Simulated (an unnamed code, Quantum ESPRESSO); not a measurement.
## KScSe2 (invented, CuAu-ordered zincblende type): band edges in two programs

Aim: do two plane-wave programs agree on the gap, masses and deformation potentials of KScSe2 (invented, CuAu-ordered zincblende type)?

Calculated with Quantum ESPRESSO 7.5 and the unnamed code; DFT PBE, scalar-relativistic, plane waves, SG15 norm-conserving pseudopotentials, in the first sound run; inputs show where later runs differ.

### 1. Starting point

The structure is tetragonal, space group P-4m2 (No. 115). Conventional cell: a = 4.313 Å, b = 4.313 Å, c = 7.647 Å, α = 90.00°, β = 90.00°, γ = 90.00°. Nearest to K lie 4 Se at 3.21 Å. Nearest to Sc lie 4 Se at 2.59 Å. Se has 2 Sc at 2.59 Å and 2 K at 3.21 Å nearest. Farther neighbours and most contacts between anions are not listed.

### 2. Ground state, Quantum ESPRESSO

The self-consistent density of the unstrained cell, on which its band runs build.

Input file scf.in:

```
&control
   calculation = 'scf'
   prefix = 'x'
   outdir = './tmp'
   pseudo_dir = './pseudo'
   tprnfor = .true.
   tstress = .true.
/
&system
   ibrav = 0
   nat = 4
   ntyp = 3
   ecutwfc = 60.0
   occupations = 'fixed'
   nbnd = 18
/
&electrons
   conv_thr = 1.0d-12
   mixing_beta = 0.7
   electron_maxstep = 100
/
ATOMIC_SPECIES
 K      39.0983  K.upf
 Sc     44.9559  Sc.upf
 Se     78.9710  Se.upf
CELL_PARAMETERS angstrom
     4.312750582    0.000000000    0.000000000
     0.000000000    4.312750582    0.000000000
     0.000000000    0.000000000    7.646644266
ATOMIC_POSITIONS crystal
 K      0.000000000   0.000000000   0.000000000
 Sc     0.500000000   0.500000000   0.500000000
 Se     0.000000000   0.500000000   0.311434223
 Se     0.500000000   0.000000000   0.688565777
K_POINTS automatic
 6 6 4 0 0 0
```

Started as:

```
$ OMP_NUM_THREADS=1 mpirun -n 4 pw.x -nk 4 -in scf.in > scf.out
```

The program printed:

```text
Program PWSCF v.7.5

     This program is part of the open-source Quantum ESPRESSO suite
     for quantum simulation of materials; please cite
         "P. Giannozzi et al., J. Phys.:Condens. Matter 21 395502 (2009);
         "P. Giannozzi et al., J. Phys.:Condens. Matter 29 465901 (2017);
         "P. Giannozzi et al., J. Chem. Phys. 152 154105 (2020);
     in publications or presentations arising from this work. More details at

     Message from routine setup:
     using ibrav=0 with symmetry is DISCOURAGED, use correct ibrav instead

     G-vector sticks info
     --------------------
     sticks:   dense  smooth     PW     G-vecs:    dense   smooth      PW
     Sum        1265    1265    365                60191    60191    9355

     Using Slab Decomposition

     bravais-lattice index     =            0
     lattice parameter (alat)  =       8.1499  a.u.
     unit-cell volume          =     959.7899 (a.u.)^3
     number of atoms/cell      =            4
     number of atomic types    =            3
     number of electrons       =        32.00
     number of Kohn-Sham states=           18
     kinetic-energy cutoff     =      60.0000  Ry
     charge density cutoff     =     240.0000  Ry
     scf convergence threshold =      1.0E-12
     mixing beta               =       0.7000
     number of iterations used =            8  plain     mixing
     Exchange-correlation= PBE
                           (   1   4   3   4   0   0   0)

     celldm(1)=   8.149917  celldm(2)=   0.000000  celldm(3)=   0.000000
     celldm(4)=   0.000000  celldm(5)=   0.000000  celldm(6)=   0.000000

     crystal axes: (cart. coord. in units of alat)
               a(1) = (   1.000000   0.000000   0.000000 )
               a(2) = (   0.000000   1.000000   0.000000 )
               a(3) = (   0.000000   0.000000   1.773032 )

     reciprocal axes: (cart. coord. in units 2 pi/alat)
               b(1) = (  1.000000  0.000000  0.000000 )
               b(2) = (  0.000000  1.000000  0.000000 )
               b(3) = (  0.000000  0.000000  0.564006 )

     PseudoPot. # 1 for K  read from file:
     ./pseudo/K.upf
     Pseudo is Norm-conserving, Zval =  9.0
     Using radial grid of  602 points,  6 beta functions with:
                l(1) =   0
                l(2) =   0
                l(3) =   1
                l(4) =   1
                l(5) =   2
                l(6) =   2

     PseudoPot. # 2 for Sc read from file:
     ./pseudo/Sc.upf
     Pseudo is Norm-conserving, Zval = 11.0
     Using radial grid of  602 points,  6 beta functions with:
                l(1) =   0
                l(2) =   0
                l(3) =   1
                l(4) =   1
                l(5) =   2
                l(6) =   2

     PseudoPot. # 3 for Se read from file:
     ./pseudo/Se.upf
     Pseudo is Norm-conserving, Zval =  6.0
     Using radial grid of  602 points,  6 beta functions with:
                l(1) =   0
                l(2) =   0
                l(3) =   1
                l(4) =   1
                l(5) =   2
                l(6) =   2

     atomic species   valence    mass     pseudopotential
     K                 9.00    39.09830     K ( 1.00)
     Sc               11.00    44.95590     Sc( 1.00)
     Se                6.00    78.97100     Se( 1.00)

      8 Sym. Ops. (no inversion) found

   Cartesian axes

     site n.     atom                  positions (alat units)
         1        K      tau(   1) = (   0.0000000   0.0000000   0.0000000  )
         2        Sc     tau(   2) = (   0.5000000   0.5000000   0.8865159  )
         3        Se     tau(   3) = (   0.0000000   0.5000000   0.5521828  )
         4        Se     tau(   4) = (   0.5000000   0.0000000   1.2208491  )

     number of k points=    30
                       cart. coord. in units 2pi/alat
        k(    1) = (   0.0000000   0.0000000   0.0000000), wk =   0.0138889
        k(    2) = (   0.0000000   0.0000000   0.1410014), wk =   0.0277778
        k(    3) = (   0.0000000   0.0000000  -0.2820028), wk =   0.0138889
        k(    4) = (   0.0000000   0.1666667   0.0000000), wk =   0.0555556
        k(    5) = (   0.0000000   0.1666667   0.1410014), wk =   0.1111111
        k(    6) = (   0.0000000   0.1666667  -0.2820028), wk =   0.0555556
        k(    7) = (   0.0000000   0.3333333   0.0000000), wk =   0.0555556
        k(    8) = (   0.0000000   0.3333333   0.1410014), wk =   0.1111111
        k(    9) = (   0.0000000   0.3333333  -0.2820028), wk =   0.0555556
        k(   10) = (   0.0000000  -0.5000000   0.0000000), wk =   0.0277778
        k(   11) = (   0.0000000  -0.5000000   0.1410014), wk =   0.0555556
        k(   12) = (   0.0000000  -0.5000000  -0.2820028), wk =   0.0277778
        k(   13) = (   0.1666667   0.1666667   0.0000000), wk =   0.0555556
        k(   14) = (   0.1666667   0.1666667   0.1410014), wk =   0.1111111
        k(   15) = (   0.1666667   0.1666667  -0.2820028), wk =   0.0555556
        k(   16) = (   0.1666667   0.3333333   0.0000000), wk =   0.1111111
[...]
k(   23) = (   0.3333333   0.3333333   0.1410014), wk =   0.1111111
        k(   24) = (   0.3333333   0.3333333  -0.2820028), wk =   0.0555556
        k(   25) = (   0.3333333  -0.5000000   0.0000000), wk =   0.0555556
        k(   26) = (   0.3333333  -0.5000000   0.1410014), wk =   0.1111111
        k(   27) = (   0.3333333  -0.5000000  -0.2820028), wk =   0.0555556
        k(   28) = (  -0.5000000  -0.5000000   0.0000000), wk =   0.0138889
        k(   29) = (  -0.5000000  -0.5000000   0.1410014), wk =   0.0277778
        k(   30) = (  -0.5000000  -0.5000000  -0.2820028), wk =   0.0138889

     Dense  grid:    60191 G-vectors     FFT dimensions: (  45,  45,  72)

     Initial potential from superposition of free atoms

     starting charge      31.5525, renormalised to      32.0000
     Starting wfcs are random

     per-process dynamical memory:    61.2 Mb

     Self-consistent Calculation

     iteration #  1     ecut=    60.00 Ry     beta= 0.70
     Davidson diagonalization with overlap
     ethr =  1.00E-02,  avg # of iterations = 10.2

     total energy              =    -186.65398767 Ry
     estimated scf accuracy    <       0.46110450 Ry

     iteration #  2     ecut=    60.00 Ry     beta= 0.70
     Davidson diagonalization with overlap
     ethr =  1.44E-03,  avg # of iterations =  8.2

     total energy              =    -186.03470825 Ry
     estimated scf accuracy    <       5.36153180 Ry

     iteration #  3     ecut=    60.00 Ry     beta= 0.70
     Davidson diagonalization with overlap
     ethr =  1.44E-03,  avg # of iterations =  4.8

[...]
estimated scf accuracy    <       0.00004289 Ry

     iteration #  8     ecut=    60.00 Ry     beta= 0.70
     Davidson diagonalization with overlap
     c_bands:  1 eigenvalues not converged
     c_bands:  1 eigenvalues not converged
     ethr =  1.34E-07,  avg # of iterations =  8.8

     total energy              =    -186.94458199 Ry
     estimated scf accuracy    <       0.00012475 Ry

     iteration #  9     ecut=    60.00 Ry     beta= 0.70
     Davidson diagonalization with overlap
     ethr =  1.34E-07,  avg # of iterations =  6.5

     total energy              =    -186.94459683 Ry
     estimated scf accuracy    <       0.00000252 Ry

     iteration # 10     ecut=    60.00 Ry     beta= 0.70
     Davidson diagonalization with overlap
     ethr =  7.88E-09,  avg # of iterations =  4.8

     total energy              =    -186.94459776 Ry
     estimated scf accuracy    <       0.00000002 Ry

     iteration # 11     ecut=    60.00 Ry     beta= 0.70
     Davidson diagonalization with overlap
     ethr =  5.55E-11,  avg # of iterations =  6.9

     total energy              =    -186.94459781 Ry
     estimated scf accuracy    <       0.00000004 Ry

     iteration # 12     ecut=    60.00 Ry     beta= 0.70
     Davidson diagonalization with overlap
     ethr =  5.55E-11,  avg # of iterations =  5.0

     total energy              =    -186.94459782 Ry
     estimated scf accuracy    <          2.8E-11 Ry

     iteration # 13     ecut=    60.00 Ry     beta= 0.70
     Davidson diagonalization with overlap
     ethr =  1.00E-13,  avg # of iterations =  7.7

     total energy              =    -186.94459782 Ry
     estimated scf accuracy    <          2.1E-10 Ry

     iteration # 14     ecut=    60.00 Ry     beta= 0.70
     Davidson diagonalization with overlap
     ethr =  1.00E-13,  avg # of iterations =  6.2

     End of self-consistent calculation

          k = 0.0000 0.0000 0.0000 (  7535 PWs)   bands (ev):

   -46.2650 -26.6663 -24.9315 -24.8250 -24.8250 -10.2020 -10.1822 -10.1822
    -8.4706  -7.9884   0.6814   1.4573   1.4573   1.5391   2.7074   2.7074
     5.4152   5.5368

          k = 0.0000 0.0000 0.1410 (  7484 PWs)   bands (ev):

   -46.2650 -26.6663 -24.9315 -24.8250 -24.8250 -10.2086 -10.1822 -10.1822
    -8.4109  -8.0439   0.7758   1.3890   1.4596   1.4596   2.7003   2.7003
     5.3607   5.6010

          k = 0.0000 0.0000-0.2820 (  7516 PWs)   bands (ev):

   -46.2650 -26.6663 -24.9315 -24.8250 -24.8250 -10.2152 -10.1822 -10.1822
    -8.3223  -8.1285   0.9596   1.1530   1.4619   1.4619   2.6933   2.6933
     5.3272   5.6014

          k = 0.0000 0.1667 0.0000 (  7502 PWs)   bands (ev):

   -46.2648 -26.6652 -24.9308 -24.8298 -24.8247 -10.2237 -10.1803 -10.1799
    -8.4071  -7.9901   0.7869   1.2093   1.4853   1.5789   2.3473   2.6941
     5.4168   5.6655

          k = 0.0000 0.1667 0.1410 (  7520 PWs)   bands (ev):

   -46.2648 -26.6652 -24.9308 -24.8298 -24.8247 -10.2255 -10.1830 -10.1803
    -8.3565  -8.0376   0.8457   1.1943   1.4758   1.4867   2.3866   2.6881
     5.3848   5.6677

          k = 0.0000 0.1667-0.2820 (  7528 PWs)   bands (ev):

   -46.2648 -26.6652 -24.9308 -24.8298 -24.8247 -10.2276 -10.1857 -10.1803
    -8.2819  -8.1091   0.9362   1.1495   1.3785   1.4882   2.4181   2.6820
     5.3597   5.6699

          k = 0.0000 0.3333 0.0000 (  7510 PWs)   bands (ev):

   -46.2645 -26.6629 -24.9293 -24.8395 -24.8243 -10.2803 -10.1764 -10.1602
    -8.2588  -8.0136   0.6494   1.2067   1.4421   1.5427   1.9716   2.6662
     5.3573   5.8509

          k = 0.0000 0.3333 0.1410 (  7528 PWs)   bands (ev):

   -46.2645 -26.6629 -24.9293 -24.8395 -24.8243 -10.2802 -10.1764 -10.1619
    -8.2317  -8.0395   0.6423   1.1728   1.4012   1.5424   2.0838   2.6616
     5.3579   5.8608

          k = 0.0000 0.3333-0.2820 (  7528 PWs)   bands (ev):

[...]
5.3570   5.8708

          k = 0.0000-0.5000 0.0000 (  7508 PWs)   bands (ev):

[...]
5.4233   6.0051

          k = 0.0000-0.5000 0.1410 (  7546 PWs)   bands (ev):

[...]
5.4312   6.0230

          k = 0.0000-0.5000-0.2820 (  7512 PWs)   bands (ev):

[...]
5.4386   6.0475

          k = 0.1667 0.1667 0.0000 (  7532 PWs)   bands (ev):

[...]
5.3624   5.7064

          k = 0.1667 0.1667 0.1410 (  7520 PWs)   bands (ev):

[...]
5.3579   5.7128

          k = 0.1667 0.1667-0.2820 (  7500 PWs)   bands (ev):

[...]
5.3510   5.7271

          k = 0.1667 0.3333 0.0000 (  7554 PWs)   bands (ev):

[...]
5.2921   5.7330

          k = 0.1667 0.3333 0.1410 (  7534 PWs)   bands (ev):

[...]
k = 0.1667 0.3333-0.2820 (  7522 PWs)   bands (ev):

[...]
k = 0.1667-0.5000 0.0000 (  7538 PWs)   bands (ev):

[...]
k = 0.1667-0.5000 0.1410 (  7562 PWs)   bands (ev):

[...]
k = 0.1667-0.5000-0.2820 (  7552 PWs)   bands (ev):

[...]
k = 0.3333 0.3333 0.0000 (  7540 PWs)   bands (ev):

[...]
k = 0.3333 0.3333 0.1410 (  7542 PWs)   bands (ev):

[...]
5.1135   5.3239

          k = 0.3333 0.3333-0.2820 (  7582 PWs)   bands (ev):

[...]
5.1355   5.3128

          k = 0.3333-0.5000 0.0000 (  7524 PWs)   bands (ev):

[...]
5.1046   5.1670

          k = 0.3333-0.5000 0.1410 (  7552 PWs)   bands (ev):

[...]
5.1059   5.1746

          k = 0.3333-0.5000-0.2820 (  7564 PWs)   bands (ev):

   -46.2639 -26.6585 -24.9264 -24.8436 -24.8385 -10.2972 -10.2668 -10.1097
    -8.0254  -8.0059   0.5187   1.1781   1.2517   1.8202   1.9181   2.3096
     5.1076   5.1808

          k =-0.5000-0.5000 0.0000 (  7532 PWs)   bands (ev):

   -46.2638 -26.6573 -24.9256 -24.8433 -24.8433 -10.2939 -10.2939 -10.0986
    -7.9851  -7.9851   0.4026   0.9648   1.3280   1.9825   1.9825   2.4775
     4.9865   4.9865

          k =-0.5000-0.5000 0.1410 (  7520 PWs)   bands (ev):

   -46.2638 -26.6573 -24.9256 -24.8433 -24.8433 -10.2939 -10.2939 -10.0988
    -7.9853  -7.9853   0.4350   1.0361   1.2812   1.9850   1.9850   2.3402
     4.9856   4.9856

          k =-0.5000-0.5000-0.2820 (  7568 PWs)   bands (ev):

   -46.2638 -26.6573 -24.9256 -24.8433 -24.8433 -10.2938 -10.2938 -10.0989
    -7.9855  -7.9855   0.4712   1.1220   1.2308   1.9876   1.9876   2.1921
     4.9847   4.9847

     highest occupied, lowest unoccupied level (ev):     2.7074    4.9847

!    total energy              =    -186.94459782 Ry
     estimated scf accuracy    <          3.1E-13 Ry

     The total energy is the sum of the following terms:
     one-electron contribution =    -101.35351932 Ry
     hartree contribution      =      55.84564321 Ry
     xc contribution           =     -28.89655052 Ry
     ewald contribution        =    -112.54017119 Ry

     convergence has been achieved in  14 iterations

     Forces acting on atoms (cartesian axes, Ry/au):

     atom    1 type  1   force =     0.00000000    0.00000000    0.00000000
     atom    2 type  2   force =     0.00000000    0.00000000    0.00000000
     atom    3 type  3   force =     0.00000000    0.00000000   -0.00000109
     atom    4 type  3   force =     0.00000000    0.00000000    0.00000109

     Total force =     0.000002     Total SCF correction =     0.000000
     SCF correction compared to forces is large: reduce conv_thr to get better values

     Computing stress (Cartesian axis) and pressure

          total   stress  (Ry/bohr**3)                   (kbar)     P=        0.01
   0.00000006  -0.00000000   0.00000000            0.01       -0.00        0.00
  -0.00000000   0.00000006   0.00000000           -0.00        0.01        0.00
   0.00000000   0.00000000   0.00000012            0.00        0.00        0.02

     Writing all to output data dir ./tmp/x.save/ :
     XML data file, charge density, pseudopotentials, collected wavefunctions

   JOB DONE.
```

The job ended after 31 s (4 MPI ranks of Arm Neoverse V2, shared host; peak memory 0.12 GiB).

This step gave:

```yaml
free_energy: -2543.5108 eV
energy_per_atom: -635.8777 eV
volume_per_atom: 35.56 Å³
pressure: 0.001333 GPa
gap_on_the_ground_state_mesh: 2.277 eV
```

At this level the gap is 2.28 eV on the k-mesh of the self-consistent run, which can miss the band edges.

[end of part 1 of 4]

[Launcher and loader lines and one remark on files are left out of these logs.]

[Logs are printed without paths, hosts, clocks, repeated set-up lines and the standing remarks that a program may print on its own settings, such as how far it seeks lower states.]

[Hosts, paths, dates, database ids (printed as entryN), source tags and the programs' standing remarks are cut or masked in the printed files.]
